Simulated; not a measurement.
# The valence band of BaHoFe2O5 as photoemission sees it, part 3 of 6

What would valence photoemission of BaHoFe2O5 look like, and what sets its shape?

DFT, PBE, plane-wave PAW, default files, scalar-relativistic (the session's first sound run).

So far, absolute magnetization (μB): step 2 (self-consistent run, DOS and bands) 12.1.

In doubt: a part-filled 4f shell, where there is one, can sit in one of many states, so energies may not be the lowest and differences between runs may mislead; derivatives with an open 4f shell can jump between states, which bears on forces and vibrations.

### Step 3. With spin–orbit coupling

This step: DFT, PBE, plane-wave PAW, default files, with spin-orbit coupling.

Spin–orbit coupling splits and shifts levels of heavy atoms, so the bands are solved again with spinors.

Input file input.yaml:

```yaml
crystal:
  lattice:
    - [3.925658, 0.0, 0.0]
    - [0.0, 3.925658, 0.0]
    - [0.0, 0.0, 7.56186]
  atoms:
    - { symbol: Ho, position: [0.0, 0.0, 0.5], spin: 4.0, spin_axis: [0, 0, 1] }
    - { symbol: Ba, position: [0.0, 0.0, 0.0] }
    - { symbol: Fe, position: [0.5, 0.5, 0.73579], spin: 3.0, spin_axis: [0, 0, 1] }
    - { symbol: Fe, position: [0.5, 0.5, 0.26421], spin: 3.0, spin_axis: [0, 0, 1] }
    - { symbol: O, position: [0.0, 0.5, 0.6857] }
    - { symbol: O, position: [0.0, 0.5, 0.3143] }
    - { symbol: O, position: [0.5, 0.0, 0.6857] }
    - { symbol: O, position: [0.5, 0.0, 0.3143] }
    - { symbol: O, position: [0.5, 0.5, 0.0] }
magnetization:
  noncollinear: true
  spin_orbit: true
kpoints:
  mp_grid: { grid: [6, 6, 4] }
  band_path:
    path:
      - [[0.0, 0.0, 0.0], [0.0, 0.5, 0.0], [0.5, 0.5, 0.0], [0.0, 0.0, 0.0], [0.0, 0.0, 0.5], [0.0, 0.5, 0.5], [0.5, 0.5, 0.5], [0.0, 0.0, 0.5]]
      - [[0.0, 0.5, 0.0], [0.0, 0.5, 0.5]]
      - [[0.5, 0.5, 0.0], [0.5, 0.5, 0.5]]
    npoints: 10
scf:
  occupations: { method: fermi_dirac, width: 0.02 }
  n_extra_bands: 44
hamiltonian:
  xc: pbe
  pseudopotentials: { kind: paw_fr }
output:
  forces: true
  stress: true
  dos:
    projected: true
    de: 0.05
    e_range: [-30, 12]
    nscf_kmesh: { grid: [10, 10, 6] }
    method: { smearing: { sigma: 0.08, scheme: gaussian } }
  fatbands: true
```

Run with:

```
> dft run input.yaml --threads 4 --pin off --max-ram 8192MiB --backend cpu --events-out ev --progress --plain --runs-dir out
```

Numbers of over 12 decimals in the logs are rounded to 6 here.

Log:

```text
Warning: output.stress: scf.convergence.dr2_threshold = 1e-7 eV (the SCF's general default) is looser than the 9e-10 eV advised for a printed stress (1e-10 eV for each atom of the cell: 9). What an SCF threshold leaves in a stress goes as its square root, and in the free energy as the threshold itself, and one threshold admits the most on a small cell: [figures from the program's tests cut] Set scf.convergence.dr2_threshold to 9e-10 eV or tighter. The threshold is an SCF's pass mark: one that does not reach it within its budget of iterations ends unconverged, or closes short of it on a stop that the run arms, and scf.convergence.dr2_threshold's page says what that costs each kind of run
[...]
Crystal: 9 atoms, lattice volume = 116.534 Å³
Basis set: ecut = 420 eV, 2305 PW (Γ), exchange–correlation on 54×54×108 points (8 copies of the dense FFT grid, shifted against one another)
Bands: 137, of which v1, the nominal top of the filled ones, is band 93 counted from 1 (92 counted from 0)
Symmetry: 8 space group operations + 8 with time reversal
[...]
k-points: 30 of 144 (time reversal used)
Projection manifold: j_resolved (fully-relativistic pseudo-atomic orbitals)
[...]
Starting moments: Σ|m| = 10 μB on 3 of 9 sites
[...]
SCF iter   1: F=—  HF=-29100.370140 eV  |F-HF|=—  |Δ(HF+E_count)|=         —  Δρ=1.36e-1  dr2=2.01e1  dr2_m=2.56e0  ethr=3.10e-3  |M|=8.99e0 ∫|m|=9.07e0 μB  |m|>n=0.0e0 m-floor=0.0e0 τ_xc=0.0e0 mc-row=0.0e0  β_m=0.30  ⟨swp⟩=6.9  Hψ=21902  notcnv=0  defer=733
[...]
spin=Noncollinear: Kerker preconditioning applied to the charge; magnetization (m_x, m_y, m_z) channels mix plain (no charge-response kernel on spin).
SCF iter   2: F=—  HF=-29094.372042 eV  |F-HF|=—  |Δ(HF+E_count)|=    6.00e0  Δρ=8.13e-2  dr2=4.89e0  dr2_m=1.80e0  ethr=3.10e-3  |M|=1.03e1 ∫|m|=1.03e1 μB  |m|>n=0.0e0 m-floor=0.0e0 τ_xc=3.8e-3 mc-row=0.0e0  β_m=0.33  ⟨swp⟩=3.3  Hψ=8040  notcnv=0  defer=1004
[...]
SCF iter  25: F=-29091.933162 eV  HF=-29091.933162 eV  |F-HF|=5.93e-8  |Δ(HF+E_count)|=   2.40e-7  Δρ=5.94e-6  dr2=8.61e-8  dr2_m=4.25e-9  ethr=1.08e-10  |M|=1.18e1 ∫|m|=1.18e1 μB  |m|>n=0.0e0 m-floor=0.0e0 τ_xc=2.1e-2 mc-row=0.0e0  ⟨swp⟩=15.7  Hψ=32026  notcnv=0
SCF 1 converged in 25 iterations: F = -29091.933162 eV  dr2 = 8.61e-8
[...]
Symmetry: 4 space group operations + 4 with time reversal
k-points: 39 of 144 (time reversal used)
Projection manifold: j_resolved (fully-relativistic pseudo-atomic orbitals)
SCF iter   1: F=—  HF=-29100.370348 eV  |F-HF|=—  |Δ(HF+E_count)|=         —  Δρ=1.36e-1  dr2=2.01e1  dr2_m=2.56e0  ethr=3.10e-3  |M|=8.99e0 ∫|m|=9.07e0 μB  |m|>n=0.0e0 m-floor=0.0e0 τ_xc=0.0e0 mc-row=0.0e0  β_m=0.30  ⟨swp⟩=7.0  Hψ=28709  notcnv=0  defer=924
[...]
SCF iter  27: F=-29091.975971 eV  HF=-29091.975971 eV  |F-HF|=6.52e-8  |Δ(HF+E_count)|=   2.46e-8  Δρ=6.36e-6  dr2=6.10e-8  dr2_m=3.84e-9  ethr=1.08e-10  |M|=1.18e1 ∫|m|=1.18e1 μB  |m|>n=0.0e0 m-floor=0.0e0 τ_xc=2.1e-2 mc-row=0.0e0  ⟨swp⟩=15.4  Hψ=37959  notcnv=0
SCF 2 converged in 27 iterations: F = -29091.975971 eV  dr2 = 6.10e-8
[...]
NSCF: frozen V_eff on 93 k-points
[...]
SCF converged after 27 iterations
Magnetization: |M| = 11.7535 μB,  M = (-0.0000, +0.0000, +11.7535) μB
Absolute magnetization: 11.8931 μB (∫|m|, with the PAW one-centre terms)
  site 0: m = (-0.0000, +0.0000, +3.5678) μB, |m| = 3.5678 μB  (R = 1.00 Å)
  site 1: m = (+0.0000, +0.0000, -0.0049) μB, |m| = 0.0049 μB  (R = 1.15 Å)
  site 2: m = (+0.0000, +0.0000, +3.2326) μB, |m| = 3.2326 μB  (R = 0.82 Å)
  site 3: m = (+0.0000, -0.0000, +3.2326) μB, |m| = 3.2326 μB  (R = 0.82 Å)
  site 4: m = (-0.0000, -0.0000, +0.1765) μB, |m| = 0.1765 μB  (R = 0.82 Å)
  site 5: m = (+0.0000, +0.0000, +0.1765) μB, |m| = 0.1765 μB  (R = 0.82 Å)
  site 6: m = (-0.0000, -0.0000, +0.1765) μB, |m| = 0.1765 μB  (R = 0.82 Å)
  site 7: m = (+0.0000, +0.0000, +0.1765) μB, |m| = 0.1765 μB  (R = 0.82 Å)
  site 8: m = (-0.0000, +0.0000, +0.2712) μB, |m| = 0.2712 μB  (R = 0.82 Å)
Free energy (F): -29091.975971 eV
[...]
Internal energy: -29091.967674 eV  (E = F + TS)
E sigma→0 (E₀):  -29091.971822 eV
Entropy (-TS):   -0.008297 eV (-0.922 meV/atom)
Fermi energy:    12.945552 eV
[...]
--- Forces (eV/Å), atoms counted from 1 ---
  atom   1  Ho     0.00000000     0.00000000     0.00000000
  atom   2  Ba    -0.00000000     0.00000000     0.00000000
  atom   3  Fe     0.00000000     0.00000000    -0.63945115
  atom   4  Fe     0.00000000     0.00000000     0.63945115
  atom   5  O      0.00000000    -0.00000000     0.51355200
  atom   6  O      0.00000000    -0.00000000    -0.51355200
  atom   7  O      0.00000000     0.00000000     0.51355200
  atom   8  O     -0.00000000     0.00000000    -0.51355200
  atom   9  O     -0.00000000     0.00000000     0.00000000
  max |Σ_I F_I| component: 1.11e-16 eV/Å
--- Stress (GPa, compression-positive) ---
       -0.759364      -0.093678       0.000000
       -0.093678      -0.759364       0.000000
        0.000000       0.000000       0.758897
  P = ⅓ Tr σ = -0.2533 GPa (-2.533 kbar)
--- Band table (eV; the first three rows and the last of 39) ---
  k-point 0: bands = [... 89 lower, 12.0731, 12.1411, 12.3724, 12.4688, 12.6696, 12.9363, 13.0095, 13.2490, ... 40 higher]
  k-point 1: bands = [... 89 lower, 12.0690, 12.1396, 12.2211, 12.4849, 12.6543, 12.9260, 13.0011, 13.2473, ... 40 higher]
  k-point 2: bands = [... 89 lower, 12.0502, 12.0662, 12.1397, 12.5043, 12.6357, 12.9161, 12.9928, 13.2457, ... 40 higher]
  k-point 38: bands = [... 89 lower, 12.0647, 12.5776, 13.0379, 13.2526, 13.3078, 13.4541, 13.6466, 13.6948, ... 40 higher]
```

It took 18 min on 4 threads of Arm Neoverse V1, shared host; peak memory 2.7 GiB; 70 min of CPU time.

Numbers from this step:

| Item | Value |
| --- | --- |
| free energy | -29091.9760 eV |
| energy at zero smearing | -29091.9718 eV |
| smearing term TS | 0.008297 eV |
| Fermi energy | 12.95 eV |
| magnetization | 11.75 μB |
| absolute magnetization | 11.89 μB |
| symmetry operations | 4 |
| pressure | -0.2533 GPa |
| DOS at the Fermi level | 7.431 states/eV/cell |

Electronic bands along the path, in eV, zero at the Fermi level; # counts the bands kept:

```
    point    #52    #53    #54    #55    #56    #57   #58   #59
        Γ  -0.88  -0.81  -0.58  -0.49  -0.29  -0.02  0.05  0.29
  halfway  -0.92  -0.86  -0.37  -0.03   0.02   0.09  0.10  0.18
        X  -0.90  -0.89  -0.40  -0.15   0.12   0.25  0.31  0.51
  halfway  -0.68  -0.40   0.10   0.17   0.18   0.26  0.32  0.40
        M  -0.85  -0.85   0.17   0.32   0.42   0.54  0.60  0.79
  halfway  -0.50  -0.24  -0.21  -0.12   0.07   0.11  0.16  0.31
        Γ  -0.88  -0.81  -0.58  -0.49  -0.29  -0.02  0.05  0.29
  halfway  -0.89  -0.82  -0.73  -0.47  -0.30  -0.03  0.04  0.29
        Z  -0.91  -0.89  -0.82  -0.45  -0.32  -0.04  0.04  0.29
  halfway  -0.91  -0.86  -0.81  -0.16   0.02   0.10  0.17  0.34
        R  -0.98  -0.89  -0.88   0.06   0.09   0.32  0.34  0.39
  halfway  -0.89  -0.26   0.09   0.09   0.28   0.31  0.34  0.48
        A  -0.89  -0.38   0.08   0.30   0.35   0.50  0.69  0.74
  halfway  -0.87  -0.33  -0.22  -0.07  -0.01   0.12  0.28  0.44
        Z  -0.91  -0.89  -0.82  -0.45  -0.32  -0.04  0.04  0.29
jump to X  -0.90  -0.89  -0.40  -0.15   0.12   0.25  0.31  0.51
  halfway  -0.89  -0.89  -0.62  -0.02   0.09   0.27  0.32  0.47
        R  -0.98  -0.89  -0.88   0.06   0.09   0.32  0.34  0.39
jump to M  -0.85  -0.85   0.17   0.32   0.42   0.54  0.60  0.79
  halfway  -0.87  -0.66   0.13   0.31   0.38   0.53  0.65  0.79
        A  -0.89  -0.38   0.08   0.30   0.35   0.50  0.69  0.74
```

Of the projections kept (Ho s, Ho d, Ho f, Ba s, Ba p, Fe s, Fe d, O s, O p, not projected), the largest for each band there; the rest of the weight can lie on other orbitals:

```
point        #52        #53        #54        #55        #56        #57        #58        #59
    Γ  Ho f 0.93  Ho f 0.96   O p 0.54  Fe d 0.95  Fe d 0.87  Fe d 0.87  Fe d 0.87  Ho f 0.95
    X  Ho f 0.96  Ho f 0.93   O p 0.51  Fe d 0.44  Fe d 0.90  Ho f 0.76  Ho f 0.84  Ho f 0.65
    M  Fe d 0.72  Ho f 0.94  Ho f 0.92  Ho f 0.97  Ho f 0.90  Fe d 0.81  Fe d 0.81  Ho f 0.87
    Γ  Ho f 0.93  Ho f 0.96   O p 0.54  Fe d 0.95  Fe d 0.87  Fe d 0.87  Fe d 0.87  Ho f 0.95
    Z  Fe d 0.50  Ho f 0.94  Ho f 0.97  Fe d 0.95  Fe d 0.86  Fe d 0.85  Fe d 0.85  Ho f 0.96
    R  Ho f 0.97  Ho f 0.95  Ho f 0.97  Fe d 0.88  Ho f 0.85  Ho f 0.75  Ho f 0.95  Fe d 0.88
```

The DOS has structure finer than the step of the table below, so its rows give means over 1 eV, whole bins alone (the curve runs from -29.0 to 7.92 eV). Peaks (eV: height): total -5.0: 17.1, -3.6: 12.9, -2.8: 15.1, -0.9: 15.7; O 2p -6.0: 5.77, -5.0: 11.7, -4.2: 5.50, -2.8: 6.56; Fe 3d -5.0: 3.93, -2.4: 3.74, 0.0: 5.10, 0.8: 6.41; Ho 4f -3.7: 6.35, -2.8: 5.81, -0.9: 12.4, 0.3: 7.53; Ba 5p -13.8: 7.12, -11.9: 7.39, -11.7: 6.44.

* holds the states left over by the projection beside any projected weight of its own, shared among the starred shells. The DOS by E, zero at the Fermi level; means over each step; 7 of 15 lines; values in states/eV/cell:

```
E (eV)   total     O 2p    Fe 3d    Ho 4f   Ba 5p    Ho 5d    Fe 4s
   -28  7.4e-4        0        0        0       0   1.8e-5   2.0e-5
   -27    2.57   0.0221  0.00244   1.5e-4  2.2e-4   0.0487   0.0223
   -26    1.43   0.0147   8.8e-4   5.1e-5  6.7e-5  0.00417  0.00411
   -25       0        0        0        0       0        0        0
   -24       0        0        0        0       0        0        0
   -23       0        0        0        0       0        0        0
   -22    1.77   0.0298  0.00496   3.5e-4  5.2e-4   0.0146   0.0245
   -21    2.20   0.0406  0.00596   4.6e-4  9.9e-4   0.0225   0.0242
   -20  0.0322   6.3e-4   7.5e-5        0  1.5e-5   1.2e-4   4.5e-4
   -19    2.43  0.00651   0.0327  0.00102  0.0334    0.133    0.160
   -18    7.39   0.0169    0.188   0.0136  0.0537    0.347    0.138
   -17   0.174   7.1e-4  0.00222   3.3e-4  5.2e-4  0.00176  0.00159
   -16       0        0        0        0       0        0        0
   -15       0        0        0        0       0        0        0
   -14    2.00   0.0442  0.00767   3.3e-4    1.88  0.00876  0.00143
   -13  0.0311  0.00235   3.6e-4        0  0.0279   4.0e-5   4.6e-6
   -12    3.92    0.141   0.0237   7.7e-4    3.64   0.0213  0.00598
   -11  0.0474   8.9e-4   1.8e-4        0  0.0451   9.5e-5   4.9e-5
   -10       0        0        0        0       0        0        0
    -9       0        0        0        0       0        0        0
    -8  0.0598   0.0377  0.00255   6.0e-5       0   0.0101  0.00872
    -7    1.66     1.04    0.294   0.0128       0    0.100    0.169
    -6    6.79     4.13     1.93   0.0347       0    0.269    0.190
    -5    8.72     5.74     2.05    0.126       0    0.345   0.0439
    -4    9.32     4.42     1.52     2.85       0    0.179   0.0198
    -3    11.5     5.56     2.20     3.24       0    0.172   0.0261
    -2    6.09     2.82     2.11    0.889       0   0.0592   0.0265
    -1    4.83    0.859    0.916     2.89       0   0.0399   0.0198
     0    6.75    0.750     3.35     2.40       0   0.0738   0.0221
     1    5.81    0.808     3.30     1.50       0   0.0389   0.0306
     2    2.01    0.440     1.31   0.0112       0   0.0425   0.0333
     3    1.69    0.286    0.385  0.00118       0    0.330   0.0808
     4    3.73    0.321   0.0924  0.00165       0     1.43    0.160
     5    6.00    0.433    0.121  0.00147       0     1.65    0.342
     6    3.86    0.196   0.0396   7.3e-4       0    0.611    0.211
     7    5.24    0.362   0.0221   4.2e-4       0     1.73    0.211
```

Maxima picked by a test of local sharpness, so broad peaks and shoulders can be missing; peaks within 0.45 eV of a curve's cut are left out. Valence peaks, by row, the first 40 of 48 rows:

```
photon energy (eV)  binding energy (eV)  height (% of the maximum within 13 eV)  main shell  its share (%)
              21.2                  5.9                                   62.65        O 2p          89.29
              21.2                 4.95                                     100        O 2p          91.32
              21.2                  4.2                                   64.14        O 2p          90.57
              21.2                 2.75                                   78.68        O 2p          88.29
              21.2                  0.9                                    26.1        O 2p          61.13
              21.2                 0.15                                   14.68        O 2p          54.36
               100                21.35                                   4.037        O 2s          54.51
               100                 18.2                                   38.03        O 2s          93.08
               100                    6                                   59.65        O 2p          49.94
               100                 4.95                                   85.02        O 2p          58.11
               100                  4.1                                   64.94        O 2p          46.52
               100                  3.6                                   87.13       Ho 4f          42.77
               100                 3.15                                   81.66        O 2p           43.4
               100                  2.7                                   99.91        O 2p          37.24
               100                  2.5                                     100        O 2p          35.99
               100                  0.9                                   93.26       Ho 4f          72.65
               100                  0.1                                   49.55       Fe 3d          81.45
               150                 18.2                                    28.8        O 2s          93.72
               150                    6                                    35.8       Fe 3d           59.1
               150                 4.95                                   49.63       Fe 3d          49.33
               150                  3.6                                   75.27       Ho 4f          61.11
               150                  2.7                                   80.33       Ho 4f          52.98
               150                  0.9                                     100       Ho 4f          83.63
               150                  0.1                                   37.69       Fe 3d          78.75
              1487                 27.1                                   10.79       Ba 5s          71.78
              1487                26.45                                   10.95       Ho 5p          78.63
              1487                21.45                                   15.19       Ho 5p          90.49
              1487                 18.2                                   24.24        O 2s          83.48
              1487                 13.8                                   11.96       Ba 5p           95.2
              1487                 11.9                                   20.69       Ba 5p          96.98
              1487                 5.95                                   4.866       Fe 3d          48.17
              1487                  4.9                                   7.632       Fe 3d          36.24
              1487                 3.65                                   57.27       Ho 4f          94.86
              1487                 2.75                                   53.81       Ho 4f          92.99
              1487                  0.9                                     100       Ho 4f             98
              1487                  0.1                                   10.76       Ho 4f          63.98
              5415                27.15                                   72.93       Ba 5s          76.45
              5415                26.45                                   70.79       Ho 5p          78.06
              5415                21.45                                   91.65       Ho 5p          96.29
              5415                18.15                                   61.71        O 2s          65.31
```

Spectra as before, but with a recipe of its own (widths, and in some runs the light), which changes peak heights and what is resolved: Gaussian 0.15 eV, Lorentzian 0.05 eV plus 0.03 times the binding energy, linear light, analyser at 0°, Fermi edge at 300 K; some photon energies differ too.

The two runs compared:

```
                               quantity  this run  base run  difference
DOS at the Fermi level (states/eV/cell)     7.431     7.457     -0.0260
```

(Part 3 of 6 ends here.)

[Logs are printed without paths, hosts, clocks, repeated set-up lines and the standing remarks that a program may print on its own settings, such as how far it seeks lower states.]

[Hosts, paths, dates, database ids (printed as entryN), source tags and the programs' standing remarks are cut or masked in the printed files.]

[Maps of the electrostatic potential energy from the program leave out the sawtooth potential of an applied field or a dipole correction, so their vacuum need not be flat; work functions include it.]

[Peak lists hold at most the 14 tallest peaks of each spectrum; further lines can be left out.]
